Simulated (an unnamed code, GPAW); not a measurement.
## Ballistic transport through heptane-1,7-dithiol between two Au chains, from relaxation to T(E)

Aim: the conductance of heptane-1,7-dithiol between two Au chains after relaxation, and whether geometry, basis or functional moves it most.

Method: unnamed-code plane waves; relaxation of the junction with the lead ends held, in the first sound run; inputs show where later runs differ, in GPAW 26.7.0 and the unnamed code.

### Step 1. Starting point

The cell holds 35 atoms: 12 Au, 2 S, 14 H and 7 C. Its edges and angles: a = 10.838 Å, b = 11.996 Å, c = 40.322 Å, α = 90.0°, β = 90.0°, γ = 90.0°. Regions: left lead, 6 atoms (6 Au); channel, 23 atoms (2 S, 14 H and 7 C); right lead, 6 atoms (6 Au). Vacuum lies along a and b. The structure is stacked along c, and the current runs across the ab planes.

### Step 2. Relaxation

Transmission follows bond lengths closely, so the atoms between the held lead ends are relaxed first, from a slightly shaken start that lets symmetry break.

File input.yaml:

```yaml
crystal:
  lattice:
    - [10.8375571816, 0.0, 0.0]
    - [0.0, 11.9959724881, 0.0]
    - [0.0, 0.0, 40.3224722251]
  atoms:
    - { symbol: Au, position: [0.5, 0.5, 0.0322400867] }
    - { symbol: Au, position: [0.5, 0.5, 0.0967202601] }
    - { symbol: Au, position: [0.5, 0.5, 0.1612004334] }
    - { symbol: Au, position: [0.5, 0.5, 0.2256806068] }
    - { symbol: Au, position: [0.4968493518, 0.5019286957, 0.291016448] }
    - { symbol: Au, position: [0.5020359594, 0.5036211272, 0.3546434152] }
    - { symbol: S, position: [0.323110351, 0.4105887949, 0.3780326739] }
    - { symbol: H, position: [0.4537956065, 0.2700732736, 0.4023202155] }
    - { symbol: C, position: [0.3825916076, 0.3248105219, 0.412594465] }
    - { symbol: H, position: [0.2981179651, 0.2688645238, 0.4199814035] }
    - { symbol: H, position: [0.4966852757, 0.4492390271, 0.4333975926] }
    - { symbol: C, position: [0.4156093219, 0.3945727644, 0.4407425208] }
    - { symbol: H, position: [0.3410477154, 0.4469671659, 0.4508975374] }
    - { symbol: H, position: [0.5311650583, 0.2701443777, 0.4642671802] }
    - { symbol: C, position: [0.4577178273, 0.3254376817, 0.471149966] }
    - { symbol: H, position: [0.3874674255, 0.2687076282, 0.4795461621] }
    - { symbol: H, position: [0.5731133937, 0.4562777131, 0.4931275189] }
    - { symbol: C, position: [0.5015329978, 0.3964760523, 0.5011858468] }
    - { symbol: H, position: [0.4263845806, 0.4547417215, 0.5067593184] }
    - { symbol: H, position: [0.6172990387, 0.2718163871, 0.5220396318] }
    - { symbol: C, position: [0.5365929807, 0.3213113223, 0.5297119103] }
    - { symbol: H, position: [0.4638067937, 0.2717457568, 0.5362346694] }
    - { symbol: H, position: [0.6589829183, 0.4491179153, 0.549818574] }
    - { symbol: C, position: [0.579212513, 0.3981591271, 0.5574013378] }
    - { symbol: H, position: [0.5009425729, 0.4493709098, 0.5663928692] }
    - { symbol: H, position: [0.7018573403, 0.272570917, 0.5811933386] }
    - { symbol: C, position: [0.6216523821, 0.3236288938, 0.5889082459] }
    - { symbol: H, position: [0.5469291741, 0.2723116558, 0.595437995] }
    - { symbol: S, position: [0.6741895815, 0.4075524211, 0.6219600432] }
    - { symbol: Au, position: [0.4991958894, 0.4993627621, 0.6457757111] }
    - { symbol: Au, position: [0.5020285333, 0.5021595572, 0.7098329718] }
    - { symbol: Au, position: [0.5, 0.5, 0.7743193932] }
    - { symbol: Au, position: [0.5, 0.5, 0.8387995666] }
    - { symbol: Au, position: [0.5, 0.5, 0.9032797399] }
    - { symbol: Au, position: [0.5, 0.5, 0.9677599133] }
kpoints:
  mp_grid: { grid: [1, 1, 2] }
hamiltonian:
  xc: pbe
scf:
  occupations: { method: fermi_dirac, width: 0.1 }
relax:
  f_tol: 0.03
  max_steps: 80
  constraints: [{ sites: [0, 1, 2, 3, 31, 32, 33, 34] }]
```

On the command line:

```console
dft run input.yaml --threads 4 --pin off --max-ram 8192MiB --backend cpu --events-out ev --progress --plain --runs-dir out
```

Numbers of over 12 decimals in the logs are rounded to 6 here.

Log:

```text
Engine: dft, aarch64-unknown-linux-gnu
Pseudopotentials: kind: paw
Pseudopotential: Au, paw, valence charge 19, recommended cutoff 420 eV (normal), Au.paw
Pseudopotential: S, paw, valence charge 6, recommended cutoff 420 eV (normal), S.paw
Pseudopotential: H, paw, valence charge 1, recommended cutoff 420 eV (normal), H.paw
Pseudopotential: C, paw, valence charge 4, recommended cutoff 420 eV (normal), C.paw
Functional definition: PBE
  parameter kappa = 0.804
  parameter beta = 0.066725
  exchange = pbe_x(kappa = kappa, mu = beta*pi^2/3)
  correlation = pbe_c(beta = beta)
Crystal: 35 atoms, lattice volume = 5242.205 Å³
Basis set: ecut = 420 eV, 102335 PW (Γ), exchange–correlation on 150×162×540 points (8 copies of the dense FFT grid, shifted against one another)
Bands: 176, of which v1, the nominal top of the filled ones, is band 141 counted from 1 (140 counted from 0)
Symmetry: 1 space group operations
Space group: P1 (ITA 1), of the structure as read, at distance tolerance 1.7e-4 Å
k-points: 2
Non-local potential: Au, projectors of the file, l = 0: 3, l = 1: 2, l = 2: 2, l = 3: 1
Non-local potential: S, projectors of the file, l = 0: 2, l = 1: 2, l = 2: 2
Non-local potential: H, projectors of the file, l = 0: 2, l = 1: 1
Non-local potential: C, projectors of the file, l = 0: 2, l = 1: 2, l = 2: 1
PAW form: soft (Blöchl's): semilocal exchange-correlation on the pseudo side does not see the compensation charge
PAW one-centre angular grid: Au, 590 points (default); XC on 64 Gauss nodes
PAW one-centre angular grid: S, 110 points (default); XC on 64 Gauss nodes
PAW one-centre angular grid: H, 110 points (default); XC on 64 Gauss nodes
PAW one-centre angular grid: C, 110 points (default); XC on 64 Gauss nodes
Initial density: superposition of atomic densities (neutral atoms: chi_scale 0, normalization atom), corrected by the library's trained network
Initial wavefunctions: pseudopotential atomic-orbital guess
Functional: x = pbe(κ = 0.804, μ = 0.219515), c = pbe(β = 0.066725)
SCF iter   1: F=—  HF=-161560.408117 eV  |F-HF|=—  |Δ(HF+E_count)|=         —  Δρ=6.25e-3  dr2=1.73e1  ethr=1.77e-3  ⟨swp⟩=9.5  Hψ=1702  notcnv=0  defer=25
preconditioner: auto → LDOS  [metal: Δε(μ)=0.048 eV  Ē_g=7.705 eV  σ=0.100 eV  W_gap=0.12  n_scr=410 (ndim 8)  ℏωp=7.0 eV  f_vac=0.831  D(μ)=11.54/eV (n_scr^D=24)  β→1.0]
SCF iter   2: F=—  HF=-161560.791173 eV  |F-HF|=—  |Δ(HF+E_count)|=   3.83e-1  Δρ=1.01e-2  dr2=2.11e1  ethr=1.77e-3  ⟨swp⟩=3.0  Hψ=554  notcnv=0  defer=49
SCF iter   3: F=—  HF=-161560.115376 eV  |F-HF|=—  |Δ(HF+E_count)|=   6.76e-1  Δρ=6.18e-3  dr2=9.27e0  ethr=1.77e-3  ⟨swp⟩=2.0  Hψ=417  notcnv=0  defer=43
SCF iter   4: F=—  HF=-161559.674688 eV  |F-HF|=—  |Δ(HF+E_count)|=   4.41e-1  Δρ=1.31e-3  dr2=2.10e-1  ethr=1.77e-3  ⟨swp⟩=2.0  Hψ=343  notcnv=0  defer=43
SCF iter   5: F=—  HF=-161559.666639 eV  |F-HF|=—  |Δ(HF+E_count)|=   8.05e-3  Δρ=6.94e-4  dr2=6.53e-2  ethr=7.46e-5  ⟨swp⟩=2.5  Hψ=594  notcnv=0  defer=44
SCF iter   6: F=—  HF=-161559.662046 eV  |F-HF|=—  |Δ(HF+E_count)|=   4.59e-3  Δρ=3.22e-4  dr2=3.23e-2  ethr=2.32e-5  ⟨swp⟩=2.0  Hψ=457  notcnv=0  defer=44
SCF iter   7: F=—  HF=-161559.661441 eV  |F-HF|=—  |Δ(HF+E_count)|=   6.05e-4  Δρ=1.81e-4  dr2=5.41e-3  ethr=1.14e-5  ⟨swp⟩=1.0  Hψ=304  notcnv=0  defer=44
SCF iter   8: F=—  HF=-161559.661413 eV  |F-HF|=—  |Δ(HF+E_count)|=   2.83e-5  Δρ=8.65e-5  dr2=9.10e-4  ethr=1.92e-6  ⟨swp⟩=2.0  Hψ=364  notcnv=0  defer=45
SCF iter   9: F=—  HF=-161559.661427 eV  |F-HF|=—  |Δ(HF+E_count)|=   1.38e-5  Δρ=4.57e-5  dr2=2.28e-4  ethr=3.23e-7  ⟨swp⟩=2.0  Hψ=490  notcnv=0  defer=45
SCF iter  10: F=—  HF=-161559.661461 eV  |F-HF|=—  |Δ(HF+E_count)|=   3.46e-5  Δρ=2.27e-5  dr2=5.43e-5  ethr=8.08e-8  ⟨swp⟩=2.0  Hψ=404  notcnv=0  defer=45
SCF iter  11: F=-161559.661497 eV  HF=-161559.661488 eV  |F-HF|=9.47e-6  |Δ(HF+E_count)|=   2.61e-5  Δρ=8.88e-6  dr2=8.95e-6  ethr=7.98e-9  ⟨swp⟩=5.0  Hψ=1223  notcnv=0
SCF 1 converged in 11 iterations: F = -161559.661497 eV  dr2 = 8.95e-6
  greatest PAW one-centre occupation: 1.000 electrons in one spin orbital (limit 2), on the Au atom at site 29 (counted from 0), in its partial waves of l = 0
relax step   1: F+E_penalty+E_count = -161559.66149697 eV  Δ(F+E_penalty+E_count) = +0.000e0 eV  max|allowed force component| = 2.961e0 eV/Å  Δτ_max = 0.0000 Å  (11 SCF iters, dr2 threshold 2.25e-5 eV, accepted)
Initial density: handed on by an earlier stage of this run
Initial wavefunctions: those handed on with the density
iter 1 solved again at ethr=3.91e-4 eV; its pass at ethr=3.10e-3 eV (dr2=1.10e0 eV) is discarded
SCF iter   1: F=—  HF=-161560.813257 eV  |F-HF|=—  |Δ(HF+E_count)|=         —  Δρ=4.69e-3  dr2=9.64e-1  ethr=3.91e-4  ⟨swp⟩=1.0  Hψ=1172  notcnv=0  defer=48
preconditioner: auto → LDOS  [metal: Δε(μ)=0.210 eV  Ē_g=7.674 eV  σ=0.100 eV  W_gap=0.42  n_scr=410 (ndim 8)  ℏωp=7.0 eV  f_vac=0.831  D(μ)=13.22/eV (n_scr^D=28)  β→1.0]
SCF iter   2: F=—  HF=-161560.772169 eV  |F-HF|=—  |Δ(HF+E_count)|=   4.11e-2  Δρ=2.20e-3  dr2=4.45e-1  ethr=3.42e-4  ⟨swp⟩=3.0  Hψ=590  notcnv=0  defer=48
SCF iter   3: F=—  HF=-161560.677889 eV  |F-HF|=—  |Δ(HF+E_count)|=   9.43e-2  Δρ=8.32e-4  dr2=8.04e-2  ethr=1.58e-4  ⟨swp⟩=2.0  Hψ=682  notcnv=0  defer=48
SCF iter   4: F=—  HF=-161560.662378 eV  |F-HF|=—  |Δ(HF+E_count)|=   1.55e-2  Δρ=2.29e-4  dr2=3.97e-3  ethr=2.85e-5  ⟨swp⟩=2.0  Hψ=482  notcnv=0  defer=48
SCF iter   5: F=—  HF=-161560.662809 eV  |F-HF|=—  |Δ(HF+E_count)|=   4.31e-4  Δρ=8.11e-5  dr2=7.47e-4  ethr=1.41e-6  ⟨swp⟩=2.0  Hψ=492  notcnv=0  defer=48
SCF iter   6: F=—  HF=-161560.663278 eV  |F-HF|=—  |Δ(HF+E_count)|=   4.69e-4  Δρ=3.76e-5  dr2=1.12e-4  ethr=2.65e-7  ⟨swp⟩=2.0  Hψ=470  notcnv=0  defer=48
SCF iter   7: F=—  HF=-161560.663514 eV  |F-HF|=—  |Δ(HF+E_count)|=   2.37e-4  Δρ=1.72e-5  dr2=3.29e-5  ethr=3.99e-8  ⟨swp⟩=2.0  Hψ=530  notcnv=0  defer=48
SCF iter   8: F=-161560.663550 eV  HF=-161560.663543 eV  |F-HF|=6.42e-6  |Δ(HF+E_count)|=   2.92e-5  Δρ=8.36e-6  dr2=8.20e-6  ethr=1.17e-8  ⟨swp⟩=4.0  Hψ=998  notcnv=0
SCF 2 converged in 8 iterations: F = -161560.663550 eV  dr2 = 8.20e-6
  greatest PAW one-centre occupation: 1.000 electrons in one spin orbital (limit 2), on the Au atom at site 5 (counted from 0), in its partial waves of l = 0
relax step   2: F+E_penalty+E_count = -161560.66354986 eV  Δ(F+E_penalty+E_count) = -1.002e0 eV  max|allowed force component| = 1.662e0 eV/Å  Δτ_max = 0.1945 Å  (8 SCF iters, dr2 threshold 1.00e-4 eV, accepted)
SCF iter   1: F=—  HF=-161560.926755 eV  |F-HF|=—  |Δ(HF+E_count)|=         —  Δρ=2.22e-3  dr2=2.70e-1  ethr=1.36e-3  ⟨swp⟩=4.0  Hψ=765  notcnv=0  defer=47
[...]
relax step  32: F+E_penalty+E_count = -161561.94168927 eV  Δ(F+E_penalty+E_count) = -3.341e-3 eV  max|allowed force component| = 1.258e-1 eV/Å  Δτ_max = 0.1918 Å  (10 SCF iters, dr2 threshold 5.97e-6 eV, accepted)
relax step  33: F+E_penalty+E_count = -161561.94462025 eV  Δ(F+E_penalty+E_count) = -2.931e-3 eV  max|allowed force component| = 1.456e-1 eV/Å  Δτ_max = 0.1946 Å  (9 SCF iters, dr2 threshold 1.58e-5 eV, accepted)
relax step  34: F+E_penalty+E_count = -161561.94770631 eV  Δ(F+E_penalty+E_count) = -3.086e-3 eV  max|allowed force component| = 7.891e-2 eV/Å  Δτ_max = 0.0426 Å  (7 SCF iters, dr2 threshold 2.12e-5 eV, accepted)
relax step  35: F+E_penalty+E_count = -161561.94916414 eV  Δ(F+E_penalty+E_count) = -1.458e-3 eV  max|allowed force component| = 6.576e-2 eV/Å  Δτ_max = 0.0822 Å  (9 SCF iters, dr2 threshold 1.83e-6 eV, accepted)
relax step  36: F+E_penalty+E_count = -161561.95058237 eV  Δ(F+E_penalty+E_count) = -1.418e-3 eV  max|allowed force component| = 5.687e-2 eV/Å  Δτ_max = 0.1055 Å  (9 SCF iters, dr2 threshold 1.27e-6 eV, accepted)
relax step  37: F+E_penalty+E_count = -161561.95124428 eV  Δ(F+E_penalty+E_count) = -6.619e-4 eV  max|allowed force component| = 4.696e-2 eV/Å  Δτ_max = 0.1553 Å  (10 SCF iters, dr2 threshold 2.25e-6 eV, accepted)
relax step  38: F+E_penalty+E_count = -161561.95199593 eV  Δ(F+E_penalty+E_count) = -7.516e-4 eV  max|allowed force component| = 1.854e-2 eV/Å  Δτ_max = 0.0202 Å  (7 SCF iters, dr2 threshold 1.50e-6 eV, accepted)
iter 1 solved again at ethr=3.03e-10 eV; its pass at ethr=3.10e-3 eV (dr2=8.53e-7 eV) is discarded
SCF iter   1: F=—  HF=-161561.951885 eV  |F-HF|=—  |Δ(HF+E_count)|=         —  Δρ=3.08e-6  dr2=8.54e-7  ethr=3.03e-10  ⟨swp⟩=1.0  Hψ=828  notcnv=0  defer=40
preconditioner: auto → LDOS  [insulator: Δε(μ)=0.453 eV  Ē_g=7.823 eV  σ=0.100 eV  W_gap=0.51  n_scr=410 (ndim 8)  ℏωp=7.0 eV  f_vac=0.832  D(μ)=14.76/eV (n_scr^D=32)  ε∞_Penn≈1.8  β→1.0]
SCF iter   2: F=—  HF=-161561.951995 eV  |F-HF|=—  |Δ(HF+E_count)|=   1.10e-4  Δρ=2.34e-6  dr2=5.72e-7  ethr=3.03e-10  ⟨swp⟩=2.0  Hψ=500  notcnv=0  defer=40
SCF iter   3: F=—  HF=-161561.951996 eV  |F-HF|=—  |Δ(HF+E_count)|=   3.62e-7  Δρ=1.75e-6  dr2=3.21e-7  ethr=2.03e-10  ⟨swp⟩=2.0  Hψ=478  notcnv=0  defer=40
SCF iter   4: F=-161561.951996 eV  HF=-161561.951996 eV  |F-HF|=9.44e-8  |Δ(HF+E_count)|=   7.09e-7  Δρ=6.56e-7  dr2=4.65e-8  ethr=3.55e-11  ⟨swp⟩=3.0  Hψ=1287  notcnv=0
SCF 39 converged in 4 iterations: F = -161561.951996 eV  dr2 = 4.65e-8
relax step  39: F+E_penalty+E_count = -161561.95199644 eV  Δ(F+E_penalty+E_count) = -5.169e-7 eV  max|allowed force component| = 1.859e-2 eV/Å  Δτ_max = 0.0000 Å  (4 SCF iters, accepted)
SCF converged after 4 iterations
Free energy (F): -161561.951996 eV
Harris-Foulkes:  -161561.951996 eV  (|F-HF|=9.44e-8)
Internal energy: -161561.450849 eV  (E = F + TS)
E sigma→0 (E₀):  -161561.701423 eV
Entropy (-TS):   -0.501147 eV (-14.318 meV/atom)
Fermi energy:    -4.541598 eV
--- Per-component energies (eV) ---
  E_band       = -8303.993197
  E_kinetic    = 8310.900923
  E_local      = -98786.957750  (includes V_loc(G=0)·N_el)
  E_nonlocal   = 1165.899781
  E_hartree    = 44730.413767
  E_xc         = -3370.663987
  E_vxc        = -4022.684027  (∫ρ·V_xc dr)
  E_paw        = -118396.616219  (= ΣΔE_a)
  E_vpaw       = -4431.996328  (= ΣTr[D̂ρ^β])
  E_aug_tail   = -0.001964  (compensation charges beyond the density's cutoff)
  E_ewald      = 4785.574601
  E_smearing   = -0.501147  (= −TS)
  E_closure    = -0.000000  (closes the sum)
  Σ components = -161561.951996   (vs F -161561.951996, Δ=0.00e0)
--- Forces (eV/Å), atoms counted from 1 ---
  atom   1  Au     0.04588899     0.02066047     0.02321016
  atom   2  Au     0.07208943     0.02788487    -0.04272079
  atom   3  Au    -0.16138154    -0.10812616     0.08175700
  atom   4  Au     0.05890843     0.04786208    -0.11495023
  atom   5  Au     0.01858665     0.01506618    -0.01436548
  atom   6  Au    -0.00571290     0.00538076     0.01677836
  atom   7  S      0.00197886    -0.01043609    -0.00914617
  atom   8  H     -0.00531031     0.00126054     0.00137431
  atom   9  C      0.00278417    -0.00112202     0.00289989
  atom  10  H      0.00341189     0.00353073    -0.00252710
  atom  11  H      0.00090699     0.00260684    -0.00091700
  atom  12  C      0.00157932    -0.01234593    -0.00212324
  atom  13  H     -0.00278135     0.00377943     0.00030296
  atom  14  H      0.00095118    -0.00245803     0.00078601
  atom  15  C     -0.00177186     0.01046618    -0.00491368
  atom  16  H     -0.00043200    -0.00183265     0.00045594
  atom  17  H     -0.00015306     0.00097242    -0.00073387
  atom  18  C      0.00014415    -0.00687003     0.00060883
  atom  19  H      0.00064303     0.00067902     0.00067844
  atom  20  H      0.00053157    -0.00185188    -0.00064817
  atom  21  C      0.00215677     0.01119019     0.00171686
  atom  22  H     -0.00189678    -0.00310525    -0.00044301
  atom  23  H      0.00362778     0.00361469    -0.00048840
  atom  24  C     -0.00160549    -0.01258621     0.00242904
  atom  25  H     -0.00142925     0.00331542     0.00104142
  atom  26  H     -0.00038795     0.00281957     0.00372494
  atom  27  C     -0.00319262     0.00402935    -0.00883995
  atom  28  H      0.00341031     0.00017395    -0.00060418
  atom  29  S     -0.00118877    -0.01215940     0.00978170
  atom  30  Au     0.00417973     0.00276452    -0.00392357
  atom  31  Au    -0.01591718     0.01478168     0.00365018
  atom  32  Au    -0.06474199     0.04942040     0.11916276
  atom  33  Au     0.16513451    -0.10370607    -0.08268485
  atom  34  Au    -0.07241503     0.02529565     0.04297957
  atom  35  Au    -0.04660943     0.01909943    -0.02331802
  max |Σ_I F_I| component: 5.46e-5 eV/Å
--- Relaxed structure (39 steps of the walk, 39 accepted, 0 SCFs on fresh bases) ---
  F+E_penalty+E_count = -161561.95199644 eV   max|allowed force component| = 1.859e-2 eV/Å
  atoms:
    - { symbol: Au, position: [0.5, 0.5, 0.0322400867] }
    - { symbol: Au, position: [0.5, 0.5, 0.0967202601] }
    - { symbol: Au, position: [0.5, 0.5, 0.1612004334] }
    - { symbol: Au, position: [0.5, 0.5, 0.225681] }
    - { symbol: Au, position: [0.366391, 0.420670, 0.272435] }
    - { symbol: Au, position: [0.433746, 0.535943, 0.322804] }
    - { symbol: S, position: [0.438550, 0.632608, 0.370334] }
    - { symbol: H, position: [0.553547, 0.490444, 0.399956] }
    - { symbol: C, position: [0.467559, 0.536186, 0.404721] }
    - { symbol: H, position: [0.391689, 0.475370, 0.405425] }
    - { symbol: H, position: [0.551647, 0.662024, 0.435583] }
    - { symbol: C, position: [0.474397, 0.602582, 0.437079] }
    - { symbol: H, position: [0.390035, 0.653053, 0.439643] }
    - { symbol: H, position: [0.572640, 0.476449, 0.465228] }
    - { symbol: C, position: [0.489798, 0.529027, 0.467933] }
    - { symbol: H, position: [0.410861, 0.471373, 0.469832] }
    - { symbol: H, position: [0.580670, 0.653680, 0.497865] }
    - { symbol: C, position: [0.499862, 0.598148, 0.499771] }
    - { symbol: H, position: [0.418874, 0.653471, 0.501660] }
    - { symbol: H, position: [0.589171, 0.471557, 0.529711] }
    - { symbol: C, position: [0.510200, 0.529166, 0.531631] }
    - { symbol: H, position: [0.427425, 0.476550, 0.534405] }
    - { symbol: H, position: [0.610094, 0.653452, 0.559766] }
    - { symbol: C, position: [0.525835, 0.602900, 0.562435] }
    - { symbol: H, position: [0.448533, 0.662273, 0.563965] }
    - { symbol: H, position: [0.608825, 0.475739, 0.594052] }
    - { symbol: C, position: [0.533181, 0.536765, 0.594835] }
    - { symbol: H, position: [0.447157, 0.491326, 0.599788] }
    - { symbol: S, position: [0.563362, 0.633575, 0.629046] }
    - { symbol: Au, position: [0.567895, 0.537862, 0.676728] }
    - { symbol: Au, position: [0.635557, 0.424444, 0.727446] }
    - { symbol: Au, position: [0.5, 0.5, 0.7743193932] }
    - { symbol: Au, position: [0.5, 0.5, 0.8387995666] }
    - { symbol: Au, position: [0.5, 0.5, 0.9032797399] }
    - { symbol: Au, position: [0.5, 0.5, 0.9677599133] }
```

The job ended after 43 min (4 threads of Arm Neoverse N1, shared host; peak memory 5.4 GiB).

Relaxation path (22 of 39):

```csv
step,energy less that of the first step (eV),largest force component (eV/Å)
1,0.0000,2.9611
3,-1.2147,0.4800
5,-1.4531,0.1879
6,-1.5820,0.2031
8,-1.8307,0.2268
10,-1.9975,0.2308
12,-2.1186,0.0915
14,-2.1567,0.2322
15,-2.1724,0.1357
17,-2.1980,0.0882
19,-2.2073,0.0805
21,-2.2183,0.0998
23,-2.2292,0.1732
25,-2.2399,0.2220
26,-2.2444,0.2376
28,-2.2636,0.1648
30,-2.2729,0.0950
32,-2.2802,0.1258
34,-2.2862,0.0789
35,-2.2877,0.0658
37,-2.2897,0.0470
39,-2.2905,0.0186
```

The atoms that moved most (Å):

```csv
atom,dx,dy,dz,length
S29,-1.201,2.711,0.286,2.979
S7,1.251,2.663,-0.310,2.959
H8,1.081,2.644,-0.095,2.858
H28,-1.081,2.627,0.175,2.847
C27,-0.959,2.557,0.239,2.741
H10,1.014,2.477,-0.587,2.740
C9,0.921,2.536,-0.317,2.716
H26,-1.008,2.437,0.518,2.688
```

This step gave:

```yaml
free_energy: -161561.9520 eV
smearing_term_ts: 0.5011 eV
symmetry_operations: 1
```

The relaxation lowered the energy of the cell by 2.29 eV.

(Part 1 of 4 ends here.)

[Logs are printed without paths, hosts, clocks, repeated set-up lines and the standing remarks that a program may print on its own settings, such as how far it seeks lower states.]

[Hosts, paths, dates, database ids (printed as entryN), source tags and the programs' standing remarks are cut or masked in the printed files.]
